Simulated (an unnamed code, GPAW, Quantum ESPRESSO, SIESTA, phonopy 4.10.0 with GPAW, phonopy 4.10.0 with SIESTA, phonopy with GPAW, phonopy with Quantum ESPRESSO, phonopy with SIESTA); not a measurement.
# RbVS3 (Pm-3m): frozen phonons in the unit cell, part 2 of 2

Wanted: relaxed cell and Γ modes of RbVS3 (Pm-3m), from more than one program.

Quantum ESPRESSO 7.5; DFT LDA, plane waves, GBRV ultrasoft pseudopotentials (first level; the others are named where they enter).

So far, highest optical zone-centre mode (no LO-TO term) (cm⁻¹): step 5 (from forces to phonons, Quantum ESPRESSO LDA (own cell)) 323.

The structure was built from a prototype and need not be the compound's stable phase.

## 8. From forces to phonons, GPAW LDA (own cell)

Level of this step: DFT LDA, scalar-relativistic, plane waves, GPAW PAW setups (phonopy 4.10.0 with GPAW).

Input file phonons.py:

```python
import numpy as np
import phonopy

ph = phonopy.load('phonopy_disp.yaml', produce_fc=False, is_nac=False)
f = np.load('forces.npy')
ph.forces = f - f.mean(axis=1, keepdims=True)
ph.produce_force_constants()
ph.symmetrize_force_constants()
ph.run_qpoints([[0, 0, 0]])
print('THz', np.round(ph.qpoints.frequencies[0], 3))
ph.set_irreps([0, 0, 0], degeneracy_tolerance=0.05)
ph.show_irreps()
```

Command:

```console
python phonons.py
```

What it wrote:

```text
THz [-1.772 -1.772 -1.772 -0.    -0.     0.     3.956  3.956  3.956  4.547
  4.547  4.547  9.537  9.537  9.537]

-------------------------------
  Irreducible representations
-------------------------------
q-point: [0. 0. 0.]
Point group: m-3m
Point group at q-point: m-3m

Original rotation matrices:

     1         2         3         4         5         6
 --------  --------  --------  --------  --------  --------
  1  0  0  -1  0  0   0 -1  0   0  1  0  -1  0  0   1  0  0
  0  1  0   0 -1  0   1  0  0  -1  0  0   0 -1  0   0  1  0
  0  0  1   0  0 -1   0  0  1   0  0 -1   0  0  1   0  0 -1

     7         8         9        10        11        12
 --------  --------  --------  --------  --------  --------
  0  1  0   0 -1  0   1  0  0  -1  0  0   0 -1  0   0  1  0
 -1  0  0   1  0  0   0 -1  0   0  1  0  -1  0  0   1  0  0
  0  0  1   0  0 -1   0  0 -1   0  0  1   0  0 -1   0  0  1

    13        14        15        16        17        18
 --------  --------  --------  --------  --------  --------
 -1  0  0   1  0  0   0  1  0   0 -1  0   0  0  1   0  0 -1
  0  1  0   0 -1  0   1  0  0  -1  0  0   1  0  0  -1  0  0
  0  0 -1   0  0  1   0  0 -1   0  0  1   0  1  0   0 -1  0

    19        20        21        22        23        24
 --------  --------  --------  --------  --------  --------
  0  0  1   0  0 -1   0  0  1   0  0 -1   0  0  1   0  0 -1
  0 -1  0   0  1  0  -1  0  0   1  0  0   0  1  0   0 -1  0
  1  0  0  -1  0  0   0 -1  0   0  1  0  -1  0  0   1  0  0

    25        26        27        28        29        30
 --------  --------  --------  --------  --------  --------
  0  0 -1   0  0  1   0  0 -1   0  0  1   0  0 -1   0  0  1
  1  0  0  -1  0  0   0 -1  0   0  1  0  -1  0  0   1  0  0
  0 -1  0   0  1  0  -1  0  0   1  0  0   0  1  0   0 -1  0

    31        32        33        34        35        36
 --------  --------  --------  --------  --------  --------
  0  0 -1   0  0  1   0  1  0   0 -1  0   1  0  0  -1  0  0
[...]
37        38        39        40        41        42
 --------  --------  --------  --------  --------  --------
[...]
43        44        45        46        47        48
 --------  --------  --------  --------  --------  --------
[...]
Transformation matrix:

 1.000  0.000  0.000
 0.000  1.000  0.000
 0.000  0.000  1.000

Rotation matrices after transformation matrix:

     E         i        C4        S4       C4^2       sgh
 --------  --------  --------  --------  --------  --------
[...]
C4        S4       C4^2       sgh       C2        sgd
 --------  --------  --------  --------  --------  --------
[...]
C4^2       sgh       C2        sgd       C3        S6
 --------  --------  --------  --------  --------  --------
[...]
C2        sgd       C3        S6        C4        S4
 --------  --------  --------  --------  --------  --------
[...]
C3        S6        C2        sgd       C3        S6
 --------  --------  --------  --------  --------  --------
[...]
C4        S4        C3        S6        C4        S4
 --------  --------  --------  --------  --------  --------
[...]
0  1  0   0 -1  0   0  0  1   0  0 -1   0  0  1   0  0 -1
  1  0  0  -1  0  0   1  0  0  -1  0  0   0 -1  0   0  1  0

    C3        S6        C2        sgd       C3        S6
 --------  --------  --------  --------  --------  --------
  0 -1  0   0  1  0  -1  0  0   1  0  0   0 -1  0   0  1  0
  0  0  1   0  0 -1   0  0  1   0  0 -1   0  0 -1   0  0  1
 -1  0  0   1  0  0   0  1  0   0 -1  0   1  0  0  -1  0  0

    C2        sgd       C3        S6        C4        S4
 --------  --------  --------  --------  --------  --------
 -1  0  0   1  0  0   0  1  0   0 -1  0   1  0  0  -1  0  0
  0  0 -1   0  0  1   0  0 -1   0  0  1   0  0 -1   0  0  1
  0 -1  0   0  1  0  -1  0  0   1  0  0   0  1  0   0 -1  0

Character table:

  1 (  -1.772): T1u
    ( 3,   0.0) ( 3, 180.0) ( 1,   0.0) ( 1, 180.0) ( 1, 180.0) ( 1,   0.0)
    ( 1,   0.0) ( 1, 180.0) ( 1, 180.0) ( 1,   0.0) ( 1, 180.0) ( 1,   0.0)
    ( 1, 180.0) ( 1,   0.0) ( 1, 180.0) ( 1,   0.0) ( 0,   0.0) ( 0,   0.0)
    ( 1, 180.0) ( 1,   0.0) ( 0,   0.0) ( 0,   0.0) ( 1,   0.0) ( 1, 180.0)
    ( 0,   0.0) ( 0,   0.0) ( 1, 180.0) ( 1,   0.0) ( 0,   0.0) ( 0,   0.0)
    ( 1,   0.0) ( 1, 180.0) ( 0,   0.0) ( 0,   0.0) ( 1,   0.0) ( 1, 180.0)
    ( 0,   0.0) ( 0,   0.0) ( 1, 180.0) ( 1,   0.0) ( 0,   0.0) ( 0,   0.0)
    ( 1, 180.0) ( 1,   0.0) ( 0,   0.0) ( 0,   0.0) ( 1,   0.0) ( 1, 180.0)

  4 (  -0.000): T1u
    ( 3,   0.0) ( 3, 180.0) ( 1,   0.0) ( 1, 180.0) ( 1, 180.0) ( 1,   0.0)
    ( 1,   0.0) ( 1, 180.0) ( 1, 180.0) ( 1,   0.0) ( 1, 180.0) ( 1,   0.0)
    ( 1, 180.0) ( 1,   0.0) ( 1, 180.0) ( 1,   0.0) ( 0,   0.0) ( 0,   0.0)
    ( 1, 180.0) ( 1,   0.0) ( 0,   0.0) ( 0,   0.0) ( 1,   0.0) ( 1, 180.0)
    ( 0,   0.0) ( 0,   0.0) ( 1, 180.0) ( 1,   0.0) ( 0,   0.0) ( 0,   0.0)
    ( 1,   0.0) ( 1, 180.0) ( 0,   0.0) ( 0,   0.0) ( 1,   0.0) ( 1, 180.0)
    ( 0,   0.0) ( 0,   0.0) ( 1, 180.0) ( 1,   0.0) ( 0,   0.0) ( 0,   0.0)
    ( 1, 180.0) ( 1,   0.0) ( 0,   0.0) ( 0,   0.0) ( 1,   0.0) ( 1, 180.0)

  7 (   3.956): T1u
[...]
10 (   4.547): T2u
[...]
13 (   9.537): T1u
    ( 3,   0.0) ( 3, 180.0) ( 1,   0.0) ( 1, 180.0) ( 1, 180.0) ( 1,   0.0)
    ( 1,   0.0) ( 1, 180.0) ( 1, 180.0) ( 1,   0.0) ( 1, 180.0) ( 1,   0.0)
    ( 1, 180.0) ( 1,   0.0) ( 1, 180.0) ( 1,   0.0) ( 0,   0.0) ( 0,   0.0)
    ( 1, 180.0) ( 1,   0.0) ( 0,   0.0) ( 0,   0.0) ( 1,   0.0) ( 1, 180.0)
    ( 0,   0.0) ( 0,   0.0) ( 1, 180.0) ( 1,   0.0) ( 0,   0.0) ( 0,   0.0)
    ( 1,   0.0) ( 1, 180.0) ( 0,   0.0) ( 0,   0.0) ( 1,   0.0) ( 1, 180.0)
    ( 0,   0.0) ( 0,   0.0) ( 1, 180.0) ( 1,   0.0) ( 0,   0.0) ( 0,   0.0)
    ( 1, 180.0) ( 1,   0.0) ( 0,   0.0) ( 0,   0.0) ( 1,   0.0) ( 1, 180.0)
```

Worked out from the results:

| Quantity | Value |
| --- | --- |
| highest optical zone-centre mode (no LO-TO term) | 318.1 cm⁻¹ |
| lowest optical zone-centre mode | -59.11 cm⁻¹ |

No LO-TO term; unit eigenvectors of the mass-weighted matrix. The modes at Γ (shares of kinetic energy by element, %) (negative means imaginary):

```tsv
mode	frequency (cm⁻¹)	symmetry	Rb %	V %	S %
1	-59.1	T1u	6	74	20
2	-59.1	T1u	6	74	20
3	-59.1	T1u	6	74	20
4	0.0	T1u	37	22	41
5	0.0	T1u	37	22	41
6	0.0	T1u	37	22	41
7	131.9	T1u	57	1	42
8	131.9	T1u	57	1	42
9	131.9	T1u	57	1	42
10	151.7	T2u	0	0	100
11	151.7	T2u	0	0	100
12	151.7	T2u	0	0	100
13	318.1	T1u	0	3	96
14	318.1	T1u	0	3	96
15	318.1	T1u	0	3	96
```

Displacements in mode 1 (-59.1 cm⁻¹), the largest set to 1:
```
Rb1  0.00 -0.22  0.03
V2   0.02  1.00 -0.12
S3  -0.01 -0.46  0.01
S4  -0.01 -0.08  0.06
S5   0.00 -0.46  0.06
```

Displacements in mode 11 (151.7 cm⁻¹), the largest set to 1:
```
Rb1  0.00  0.00  0.00
V2   0.00  0.00  0.00
S3  -0.14  1.00  0.00
S4   0.14  0.00 -0.59
S5   0.00 -1.00  0.59
```

The highest optical mode goes from 323 cm⁻¹ in the first level to 318 cm⁻¹, in a cell 0.3 % larger, which alone would push it that way.

## 9. Side by side: Quantum ESPRESSO LDA GBRV ultrasoft 40 (own cell) and GPAW LDA 500 (own cell)

Both runs label their modes, so like is set beside like.

Worked out from the results:

- root-mean-square difference: 9.05 cm⁻¹
- largest difference: 17.41 cm⁻¹

Optical modes, paired by symmetry label. Frequencies side by side, by row:

```tsv
q (reciprocal lattice)	mode	Quantum ESPRESSO LDA GBRV ultrasoft 40 (own cell) (cm⁻¹)	GPAW LDA 500 (own cell) (cm⁻¹)
0 0 0	1	-41.7	-59.11
0 0 0	2	-41.7	-59.11
0 0 0	3	-41.7	-59.11
0 0 0	7	132.5	131.9
0 0 0	8	132.5	131.9
0 0 0	9	132.5	131.9
0 0 0	10	151.4	151.7
0 0 0	11	151.4	151.7
0 0 0	12	151.4	151.7
0 0 0	13	323	318.1
0 0 0	14	323	318.1
0 0 0	15	323	318.1
```

The largest difference on the solved modes is 17.4 cm⁻¹, 5.4 % of the first level's highest frequency, on a mode that goes from 42i to 59i cm⁻¹.

## 10. The level's own cell, SIESTA LDA DZP

A level has its own equilibrium cell, which is sought here; levels that aren't relaxed below take the first one's cell. Strictly confined atomic orbitals (DZP) keep the basis small; forces then carry an error of the basis and a ripple from the real-space grid.

This step: DFT LDA, numerical atomic orbitals (DZP), PseudoDojo norm-conserving pseudopotentials converted to PSML (SIESTA 5.4.2).

Input file relax.py:

```python
import os
import numpy as np
from ase.io import read, write
from ase.units import Rydberg
from ase.calculators.siesta import Siesta
from ase.calculators.siesta.parameters import Species
from ase.constraints import FixSymmetry
from ase.optimize import BFGS
from ase.filters import FrechetCellFilter

def calculator(label):
    return Siesta(label='siesta', directory=label, command='mpirun -n 2 siesta < PREFIX.fdf > PREFIX.out', xc='PW92', basis_set='DZP',
                  energy_shift=0.005 * Rydberg, mesh_cutoff=800 * Rydberg, spin='non-polarized', pseudo_path=os.path.abspath('pseudo'), symlink_pseudos=True,
                  species=[Species(symbol=e, basis_set='DZP', pseudopotential=e + '.psml') for e in ['Rb', 'V', 'S']],
                  fdf_arguments={'kgrid.MonkhorstPack': ['8 0 0 0.0', '0 8 0 0.0', '0 0 8 0.0'], 'SCF.DM.Tolerance': 1e-6, 'MaxSCFIterations': 200, 'SCF.MustConverge': True,
                                 'ElectronicTemperature': '0.1 eV', 'SCF.Mixer.Weight': 0.2, 'SCF.Mixer.History': 8, 'Diag.ParallelOverK': True,
                                 'Grid.CellSampling': ['0.5 0.5 0.0', '0.5 0.0 0.5', '0.0 0.5 0.5']})

atoms = read('POSCAR')
atoms.set_constraint(FixSymmetry(atoms, symprec=1e-3))
atoms.calc = calculator('relax')
opt = BFGS(FrechetCellFilter(atoms), trajectory='relax.traj')
if not opt.run(fmax=0.002, steps=80):
    raise RuntimeError('relaxation not converged')
print('cell', atoms.cell.cellpar().round(4), 'volume per atom', round(atoms.get_volume() / len(atoms), 4))
```

Input file POSCAR:

```
Rb V  S 
 1.0000000000000000
     4.5960508999999998    0.0000000000000000    0.0000000000000000
     0.0000000000000000    4.5960508999999998    0.0000000000000000
     0.0000000000000000    0.0000000000000000    4.5960508999999998
 Rb  V   S  
   1   1   3
Direct
  0.0000000000000000  0.0000000000000000  0.0000000000000000
  0.4999999999999999  0.4999999999999999  0.4999999999999999
  0.4999999999999999  0.4999999999999999  0.0000000000000000
  0.4999999999999999  0.0000000000000000  0.4999999999999999
  0.0000000000000000  0.4999999999999999  0.4999999999999999
```

Command:

```console
python relax.py
```

What it wrote:

```text
[clock times left out]
Step          Energy          fmax
BFGS:    0    -3649.995675        0.158918
BFGS:    1    -3649.996702        0.143450
BFGS:    2    -3650.001313        0.004335
BFGS:    3    -3650.001317        0.000128
cell [ 4.6181  4.6181  4.6181 90.     90.     90.    ] volume per atom 19.6985
```

The steps of the relaxation:

```tsv
step	energy less that of the first step (eV)	volume (Å³)
1	0.0000	97.09
2	-0.0010	97.22
3	-0.0056	98.45
4	-0.0056	98.49
```

```tsv
conventional cell, symmetrised	before	after	change
a (Å)	4.596	4.618	+0.5 %
b (Å)	4.596	4.618	+0.5 %
c (Å)	4.596	4.618	+0.5 %
volume (Å³/atom)	19.42	19.70	+1.4 %
```

Final coordinates:

```xyz
5
Lattice="4.6181 0.0000 0.0000 0.0000 4.6181 0.0000 0.0000 0.0000 4.6181" Properties=species:S:1:pos:R:3 pbc="T T T"
Rb    0.0000    0.0000    0.0000
V     2.3091    2.3091    2.3091
S     2.3091    2.3091    0.0000
S     2.3091    0.0000    2.3091
S     0.0000    2.3091    2.3091
```

Numbers from this step:

- volume per atom: 19.70 Å³

Its volume is 1.4 % above that of the first level.

## 11. Displaced cells, SIESTA LDA DZP (own cell)

Input file forces.py:

```python
import os
import numpy as np
from ase.io import read, write
from ase.units import Rydberg
from ase.calculators.siesta import Siesta
from ase.calculators.siesta.parameters import Species
from glob import glob

def calculator(label):
    return Siesta(label='siesta', directory=label, command='mpirun -n 2 siesta < PREFIX.fdf > PREFIX.out', xc='PW92', basis_set='DZP',
                  energy_shift=0.005 * Rydberg, mesh_cutoff=800 * Rydberg, spin='non-polarized', pseudo_path=os.path.abspath('pseudo'), symlink_pseudos=True,
                  species=[Species(symbol=e, basis_set='DZP', pseudopotential=e + '.psml') for e in ['Rb', 'V', 'S']],
                  fdf_arguments={'kgrid.MonkhorstPack': ['8 0 0 0.0', '0 8 0 0.0', '0 0 8 0.0'], 'SCF.DM.Tolerance': 1e-6, 'MaxSCFIterations': 200, 'SCF.MustConverge': True,
                                 'ElectronicTemperature': '0.1 eV', 'SCF.Mixer.Weight': 0.2, 'SCF.Mixer.History': 8, 'Diag.ParallelOverK': True,
                                 'Grid.CellSampling': ['0.5 0.5 0.0', '0.5 0.0 0.5', '0.0 0.5 0.5']})

forces = []
for name in sorted(glob('POSCAR-*')):
    atoms = read(name, format='vasp')
    atoms.calc = calculator(name.replace('POSCAR', 'disp'))
    forces.append(atoms.get_forces())
    print(name, 'energy', round(atoms.get_potential_energy(), 6), 'eV  largest force', round(float(abs(forces[-1]).max()), 5), 'eV/A', flush=True)
np.save('forces.npy', np.array(forces))
```

Input file POSCAR:

```
Rb V  S 
 1.0000000000000000
     4.6181467999999972    0.0000000000000000    0.0000000000000000
     0.0000000000000000    4.6181467999999972    0.0000000000000000
     0.0000000000000000    0.0000000000000000    4.6181467999999972
 Rb  V   S  
   1   1   3
Direct
  0.0000000000000000  0.0000000000000000  0.0000000000000000
  0.4999999999999999  0.4999999999999999  0.4999999999999999
  0.4999999999999999  0.4999999999999999  0.0000000000000000
  0.4999999999999999  0.0000000000000000  0.4999999999999999
  0.0000000000000000  0.4999999999999999  0.4999999999999999
```

Input file displace.py:

```python
import phonopy
from phonopy.interface.calculator import read_crystal_structure, write_supercells_with_displacements

cell, info = read_crystal_structure('POSCAR', interface_mode='vasp')
ph = phonopy.Phonopy(cell, supercell_matrix=[1, 1, 1], primitive_matrix='P')
ph.generate_displacements(distance=0.02)
write_supercells_with_displacements('vasp', ph.supercell, ph.supercells_with_displacements)
ph.save('phonopy_disp.yaml')
print(len(ph.supercells_with_displacements), 'displaced supercells of', len(ph.supercell), 'atoms')
```

Command:

```console
python displace.py
python forces.py
```

What it wrote:

```text
POSCAR-001 energy -3649.89625 eV  largest force 0.07265 eV/A
POSCAR-002 energy -3649.896941 eV  largest force 0.04845 eV/A
POSCAR-003 energy -3649.89567 eV  largest force 0.13367 eV/A
```

Worked out from the results:

| Item | Value |
| --- | --- |
| net force left over, by displaced cell | 2.00e-5, 6.00e-4, 3.00e-5 eV/Å |

The largest force components lie between 0.048 and 0.13 eV/Å.

## 12. Force constants by phonopy, SIESTA LDA DZP (own cell)

phonons.py is that of step 8.

Command:

```console
python phonons.py
```

What it wrote:

```text
THz [-2.55  -2.55  -2.55  -0.    -0.     0.     4.28   4.28   4.28   4.697
  4.697  4.697  9.842  9.842  9.842]

-------------------------------
  Irreducible representations
-------------------------------
q-point: [0. 0. 0.]
Point group: m-3m
Point group at q-point: m-3m

Original rotation matrices:

     1         2         3         4         5         6
 --------  --------  --------  --------  --------  --------
  1  0  0  -1  0  0   0 -1  0   0  1  0  -1  0  0   1  0  0
  0  1  0   0 -1  0   1  0  0  -1  0  0   0 -1  0   0  1  0
  0  0  1   0  0 -1   0  0  1   0  0 -1   0  0  1   0  0 -1

     7         8         9        10        11        12
 --------  --------  --------  --------  --------  --------
[...]
13        14        15        16        17        18
 --------  --------  --------  --------  --------  --------
[...]
37        38        39        40        41        42
[...]
43        44        45        46        47        48
[...]
Transformation matrix:

 1.000  0.000  0.000
 0.000  1.000  0.000
[...]
C2        sgd       C3        S6        C4        S4
[...]
C3        S6        C2        sgd       C3        S6
[...]
C4        S4        C3        S6        C4        S4
[...]
C3        S6        C2        sgd       C3        S6
 --------  --------  --------  --------  --------  --------
[...]
C2        sgd       C3        S6        C4        S4
 --------  --------  --------  --------  --------  --------
[...]
0  0 -1   0  0  1   0  0 -1   0  0  1   0  0 -1   0  0  1
  0 -1  0   0  1  0  -1  0  0   1  0  0   0  1  0   0 -1  0

Character table:

  1 (  -2.550): T1u
    ( 3,   0.0) ( 3, 180.0) ( 1,   0.0) ( 1, 180.0) ( 1, 180.0) ( 1,   0.0)
    ( 1,   0.0) ( 1, 180.0) ( 1, 180.0) ( 1,   0.0) ( 1, 180.0) ( 1,   0.0)
    ( 1, 180.0) ( 1,   0.0) ( 1, 180.0) ( 1,   0.0) ( 0,   0.0) ( 0,   0.0)
[...]
4 (  -0.000): T1u
[...]
7 (   4.280): T1u
[...]
10 (   4.697): T2u
[...]
13 (   9.842): T1u
[...]
( 0,   0.0) ( 0,   0.0) ( 1, 180.0) ( 1,   0.0) ( 0,   0.0) ( 0,   0.0)
    ( 1, 180.0) ( 1,   0.0) ( 0,   0.0) ( 0,   0.0) ( 1,   0.0) ( 1, 180.0)
```

Worked out from the results:

* highest optical zone-centre mode (no LO-TO term): 328.3 cm⁻¹
* lowest optical zone-centre mode: -85.07 cm⁻¹

No LO-TO term; unit eigenvectors of the mass-weighted matrix. The modes at Γ (shares of kinetic energy by element, %) (negative means imaginary):

```tsv
mode	frequency (cm⁻¹)	symmetry	Rb %	V %	S %
1	-85.1	T1u	6	74	20
2	-85.1	T1u	6	74	20
3	-85.1	T1u	6	74	20
4	0.0	T1u	37	22	41
5	0.0	T1u	37	22	41
6	0.0	T1u	37	22	41
7	142.8	T1u	57	1	42
8	142.8	T1u	57	1	42
9	142.8	T1u	57	1	42
10	156.7	T2u	0	0	100
11	156.7	T2u	0	0	100
12	156.7	T2u	0	0	100
13	328.3	T1u	0	4	96
14	328.3	T1u	0	4	96
15	328.3	T1u	0	4	96
```

Displacements in mode 2 (-85.1 cm⁻¹), the largest set to 1:
```
Rb1 -0.07  0.13 -0.22
V2   0.33 -0.61  1.00
S3  -0.15  0.28 -0.08
S4  -0.15  0.05 -0.46
S5  -0.03  0.28 -0.46
```

Displacements in mode 14 (328.3 cm⁻¹), the largest set to 1:
```
Rb1  0.00  0.04  0.03
V2   0.00 -0.18 -0.13
S3   0.00 -0.41  0.71
S4   0.00  1.00 -0.29
S5   0.00 -0.41 -0.29
```

The highest optical mode goes from 323 cm⁻¹ in the first level to 328 cm⁻¹, in a cell 1.4 % larger.

## 13. Side by side: Quantum ESPRESSO LDA GBRV ultrasoft 40 (own cell) and SIESTA LDA DZP (own cell)

Numbers from this step:

- root-mean-square difference: 22.59 cm⁻¹
- largest difference: 43.37 cm⁻¹

Optical modes, paired by symmetry label. Frequencies side by side, by row:

```tsv
q (reciprocal lattice)	mode	Quantum ESPRESSO LDA GBRV ultrasoft 40 (own cell) (cm⁻¹)	SIESTA LDA DZP (own cell) (cm⁻¹)
0 0 0	1	-41.7	-85.07
0 0 0	2	-41.7	-85.07
0 0 0	3	-41.7	-85.07
0 0 0	7	132.5	142.8
0 0 0	8	132.5	142.8
0 0 0	9	132.5	142.8
0 0 0	10	151.4	156.7
0 0 0	11	151.4	156.7
0 0 0	12	151.4	156.7
0 0 0	13	323	328.3
0 0 0	14	323	328.3
0 0 0	15	323	328.3
```

The largest difference on the solved modes is 43.4 cm⁻¹, 13 % of the first level's highest frequency, on a mode that goes from 42i to 85i cm⁻¹.

## 14. The ladder

Results are set side by side.

Optical modes at the zone centre, no LO-TO term. Levels:

```tsv
level	volume (Å³/atom)	highest (cm⁻¹)	median (cm⁻¹)	lowest optical (cm⁻¹)	imaginary modes
Quantum ESPRESSO LDA GBRV ultrasoft 40 (own cell)	19.42	323	142	-41.7	3
GPAW LDA 500 (own cell)	19.47	318.1	141.8	-59.1	3
SIESTA LDA DZP (own cell)	19.7	328.3	149.7	-85.1	3
```

The highest mode spans 318.1 to 328.3 cm⁻¹ over the rows.

## 15. Summary of results

```json
{
  "space group after relaxation": "Pm-3m",
  "highest and lowest optical mode, Quantum ESPRESSO LDA GBRV ultrasoft 40 (own cell)": "323 and -42 cm⁻¹",
  "highest and lowest optical mode, GPAW LDA 500 (own cell)": "318 and -59 cm⁻¹",
  "highest and lowest optical mode, SIESTA LDA DZP (own cell)": "328 and -85 cm⁻¹",
  "highest optical zone-centre mode (no LO-TO term) (first level)": "323.0 cm⁻¹"
}
```

What this shows: With Quantum ESPRESSO LDA the optical modes of RbVS3 at the zone centre run from 42i to 323 cm⁻¹, so the structure is a saddle point at this level. Each in its own relaxed cell, GPAW LDA 500 misses Quantum ESPRESSO LDA GBRV ultrasoft 40 by 2.8 %, and SIESTA LDA DZP, the farthest, misses it by 7.0 % of its highest frequency (root mean square). GPAW LDA 500 (own cell) and SIESTA LDA DZP (own cell) stand 4.7 % apart by the same measure. Imaginary modes count as negative numbers here; near zero a small change of the force constants moves a frequency far, so these shares overstate differences in soft modes and another measure could rank the levels otherwise. Every level has imaginary modes at the zone centre, so this structure is a saddle point. These are harmonic frequencies at zero temperature: anharmonic shifts and linewidths and thermal expansion are left out. In a metal the frequencies hang on the k mesh and the smearing, most of all near Kohn anomalies. The runs are without spin polarisation, although the cell has an odd electron count or an open d or f shell, so a magnetic state was not tested. The unnamed code's run uses PAW files made for PBE under another functional. The structure is a hypothetical one, built on a prototype. The electrons are smeared by 0.1 eV in the forces, which acts like an electron temperature; in a metal or semimetal, modes can move by several per cent with it and with the k mesh.

[Host names and launcher messages were left out of these logs when they were recorded.]

[Logs are printed without paths, hosts, clocks, repeated set-up lines and the standing remarks that a program may print on its own settings, such as how far it seeks lower states.]

[Hosts, paths, dates, database ids (printed as entryN), source tags and the programs' standing remarks are cut or masked in the printed files.]
